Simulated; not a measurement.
# Simulated STM of Ni(111)-(√3×√3)R30°-H, hcp site, part 2 of 2

Wanted: filled- and empty-state images of Ni(111)-(√3×√3)R30°-H, hcp site.

Plane-wave DFT, PBE-D3(BJ), built-in PAW (the session's first sound run).

So far, work function, upper face (eV): step 2 (relaxation) 5.13; step 3 (band densities for the images) 5.14.

**4. The same run with other settings**

A run with a changed input: it repeats the earlier run that gave the images with kpoints.mp_grid.grid from [18, 18, 1] to [4, 4, 1]; its output block differs too.

File input.yaml:

```yaml
crystal:
  lattice:
    - [4.3111019473, 0.0, 0.0]
    - [2.1555509736, 3.7335238047, 0.0]
    - [0.0, 0.0, 23.7552513246]
  atoms:
    - { symbol: Ni, position: [-1.7e-09, 0.0, 0.3578156208], spin: 0.7 }
    - { symbol: Ni, position: [0.333333335, 0.3333333317, 0.3578156208], spin: 0.7 }
    - { symbol: Ni, position: [0.6666666667, 0.6666666683, 0.3578156208], spin: 0.7 }
    - { symbol: Ni, position: [0.0, 0.6666666667, 0.4433660921], spin: 0.7 }
    - { symbol: Ni, position: [0.3333333333, 0.0, 0.4433660921], spin: 0.7 }
    - { symbol: Ni, position: [0.6666666667, 0.3333333333, 0.4433660921], spin: 0.7 }
    - { symbol: Ni, position: [0.0, 0.3333333333, 0.5274279493], spin: 0.7 }
    - { symbol: Ni, position: [0.3333333333, 0.6666666667, 0.5274279493], spin: 0.7 }
    - { symbol: Ni, position: [0.6666666667, 0.0, 0.5269459672], spin: 0.7 }
    - { symbol: Ni, position: [-0.0015480562, 0.0, 0.6118761632], spin: 0.7 }
    - { symbol: Ni, position: [0.3348813896, 0.3317852771, 0.6118761632], spin: 0.7 }
    - { symbol: Ni, position: [0.6666666667, 0.6682147229, 0.6118761632], spin: 0.7 }
    - { symbol: H, position: [0.6666666667, 1.0, 0.6506103313] }
magnetization:
  spin_polarized: true
kpoints:
  mp_grid: { grid: [4, 4, 1] }
hamiltonian:
  xc: pbe
  dispersion: d3bj
scf:
  occupations: { method: fermi_dirac, width: 0.05 }
  convergence: { dr2_threshold: 1.0e-09 }
  n_extra_bands: 26
efield:
  axis: 3
  dipole_correction: true
  ramp_position: 0.97
  ramp_width: 0.06
output:
  band_densities: [{ e_range: [-0.7, 0] }, { e_range: [0, 0.7] }]
  write_potential: true
  write_density: true
  volumetric_format: npy
basis:
  ecutwfc: "600 eV"
```

On the command line:

```sh
dft run input.yaml --threads 4 --pin off --max-ram 12288MiB --backend cpu --events-out ev --progress --plain --runs-dir out
```

Elapsed: 45 s, on 4 threads of Arm Neoverse V1, shared host; peak memory 2.1 GiB; 2.9 min of CPU time.

```
                                                     quantity   this run  earlier run  difference
                               work function, upper face (eV)      5.142        5.144     -0.0025
                               work function, lower face (eV)      5.075        5.052       0.022
                                dipole along the normal (e·Å)  -0.005962    -0.008173      0.0022
                                            total moment (μB)      8.102        7.551        0.55
                               decay constant at -0.7 V (Å⁻¹)      1.295        1.289      0.0063
               corrugation at -0.7 V, setpoint from 2.5 Å (Å)     0.1027      0.07395       0.029
corrugation at -0.7 V, setpoint from 2.5 Å, polarised tip (Å)     0.1317       0.1039       0.028
                               decay constant at +0.7 V (Å⁻¹)      1.226        1.210       0.015
               corrugation at +0.7 V, setpoint from 2.5 Å (Å)     0.1026       0.1766      -0.074
```

What moves beyond 0.01 in its unit (for the dipole 0.5 % and 5e-5 e·Å, for corrugations under 0.1 Å a tenth of their size): dipole along the normal (+0.00221 e·Å), total moment (+0.551 μB), corrugation at +0.7 V, setpoint from 2.5 Å (-0.074 Å), corrugation at -0.7 V, setpoint from 2.5 Å (+0.0287 Å) and corrugation at -0.7 V, setpoint from 2.5 Å, polarised tip (+0.0278 Å), among others.

The change shows in the results, which are not taken further.

**5. The same run with other settings**

Another changed input: it repeats the earlier run that gave the images with scf.lower_state_search to off and kpoints.mp_grid.grid from [18, 18, 1] to [6, 6, 1]; its output block differs too.

Edit input.yaml of step 4 so:

```diff
@@ -22,3 +22,3 @@
 kpoints:
-  mp_grid: { grid: [4, 4, 1] }
+  mp_grid: { grid: [6, 6, 1] }
 hamiltonian:
@@ -30,2 +30,3 @@
   n_extra_bands: 26
+  lower_state_search: "off"
 efield:
```

The job ended after 92 s (4 threads; peak memory 2.5 GiB; 6 min of CPU time).

```
                                                     quantity   this run  earlier run  difference
                               work function, upper face (eV)      5.172        5.144       0.028
                               work function, lower face (eV)      5.093        5.052       0.041
                                dipole along the normal (e·Å)  -0.007027    -0.008173      0.0011
                                            total moment (μB)      7.860        7.551        0.31
                               decay constant at -0.7 V (Å⁻¹)      1.275        1.289      -0.013
               corrugation at -0.7 V, setpoint from 2.5 Å (Å)    0.08381      0.07395      0.0099
corrugation at -0.7 V, setpoint from 2.5 Å, polarised tip (Å)     0.1097       0.1039      0.0058
                               decay constant at +0.7 V (Å⁻¹)      1.224        1.210       0.014
               corrugation at +0.7 V, setpoint from 2.5 Å (Å)     0.1652       0.1766      -0.011
```

What moves beyond 0.01 in its unit (for the dipole 0.5 % and 5e-5 e·Å, for corrugations under 0.1 Å a tenth of their size): dipole along the normal (+0.00115 e·Å), total moment (+0.309 μB), work function, lower face (+0.0409 eV), work function, upper face (+0.028 eV) and decay constant at +0.7 V (+0.0142 Å⁻¹), among others.

The change shows in the results, which are not taken further.

**6. What came out**

| Quantity | Value |
| --- | --- |
| work function | 5.14 eV |
| filled states, sample bias -0.2 V, setpoint the mean density at 2.5 Å | corrugation 0.078 Å, highest over H |
| filled states, sample bias -0.2 V, setpoint the mean density at 4 Å | corrugation 0.024 Å, highest over H |
| filled states, sample bias -0.7 V, setpoint the mean density at 2.5 Å | corrugation 0.074 Å, highest over H |
| filled states, sample bias -0.7 V, setpoint the mean density at 4 Å | corrugation 0.026 Å, highest over H |
| filled states, sample bias -1.5 V, setpoint the mean density at 2.5 Å | corrugation 0.036 Å, highest over H |
| filled states, sample bias -1.5 V, setpoint the mean density at 4 Å | corrugation 0.011 Å, highest over H |
| empty states, sample bias +0.2 V, setpoint the mean density at 2.5 Å | corrugation 0.13 Å, highest over H |
| empty states, sample bias +0.2 V, setpoint the mean density at 4 Å | corrugation 0.048 Å, highest over H |
| empty states, sample bias +0.7 V, setpoint the mean density at 2.5 Å | corrugation 0.18 Å, highest over H |
| empty states, sample bias +0.7 V, setpoint the mean density at 4 Å | corrugation 0.070 Å, highest over H |
| empty states, sample bias +1.5 V, setpoint the mean density at 2.5 Å | corrugation 0.12 Å, highest over H |
| empty states, sample bias +1.5 V, setpoint the mean density at 4 Å | corrugation 0.037 Å, highest over H |

The bright spots lie over H in the filled states and over H in the empty states, with corrugations from 0.011 to 0.18 Å. Between 3 and 5 Å the density falls as exp(−2κz) with κ from 1.17 to 1.31 Å⁻¹, so the current drops by a factor of 10 to 14 per ångström. A spin-polarised tip changes the corrugation; over all biases run the largest change is from 0.13 to 0.16 Å. The Tersoff-Hamann model takes an s-wave tip and leaves out forces between tip and sample. Images nearer than 3 Å are at the edge of what it can describe. The in-plane cell was held at the value typed in, not relaxed. The magnetic order is the one reached from the typed start; other orders were not compared.

[Logs are printed without paths, hosts, clocks, repeated set-up lines and the standing remarks that a program may print on its own settings, such as how far it seeks lower states.]

[Hosts, paths, dates, database ids (printed as entryN), source tags and the programs' standing remarks are cut or masked in the printed files.]
